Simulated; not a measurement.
Consider OsSe2 (1T sheet).

The cell holds 3 atoms: 1 Os and 2 Se. Cell: a = 3.609 Å, b = 3.609 Å, c = 29.947 Å, α = 90.0°, β = 90.0°, γ = 120.0°. Vacuum lies along c.

```xyz
3
Lattice="0.0000 2.5517 2.5517 2.5517 -2.5517 0.0000 17.2899 17.2899 -17.2899" Properties=species:S:1:pos:R:3
Os    5.5060    5.5060   -5.5060
Se    7.9865    5.4348   -5.4348
Se    5.5773    5.5773   -3.0256
```

The structure was relaxed with PBEsol. The structure was generated from a model, not taken from a measurement. The runs that relaxed it are not among those shown. The program's search for lower electronic states was switched off, so nothing shows that the state found is the lowest. Spin-orbit coupling is left out unless a run names it. PAW set soft_2, made with PBE.

A constrained-RPA run (non-magnetic PBEsol; Os t2g + anion p, bands v8 to c1, 6×6×1 mesh, medium accuracy) builds 9 functions on bands 7.1 eV wide, with 16.0 electrons in the window. The bare on-site interaction is 13.5 eV and the bare J 0.55 eV.

Question: Estimate U, U′ and J.

On the Os t2g shell, U = 3.74 eV (28 % of the bare value), U′ = 2.93 eV, J = 0.39 eV.

The parent state is non-magnetic and the interaction static (zero frequency); U depends on the window and the orbitals, so it belongs to this model alone. Spin-orbit coupling, which is strong for atoms this heavy, is left out. A window that holds the anion p bands defines a model with explicit ligands; its U belongs to that model and is not the U of DFT+U.

The run (SCF and constrained RPA, PBEsol, OsSe2, 3 atoms, k-mesh 6×6×1, cutoff 420 eV, screening k-mesh 6×6×1) took 11 min on 4 threads of Arm Neoverse V2, shared host.

[Paths, hosts, dates, memory and timing lines, banners, echoed tables and standing remarks are left out of the program output.]

[Logs are printed without paths, hosts, clocks, repeated set-up lines and the standing remarks that a program may print on its own settings, such as how far it seeks lower states.]

[Runs of the session that timed out or met a known fault of the program may be left out.]

[Hosts, paths, dates, database ids (printed as entryN), source tags and the programs' standing remarks are cut or masked in the printed files.]
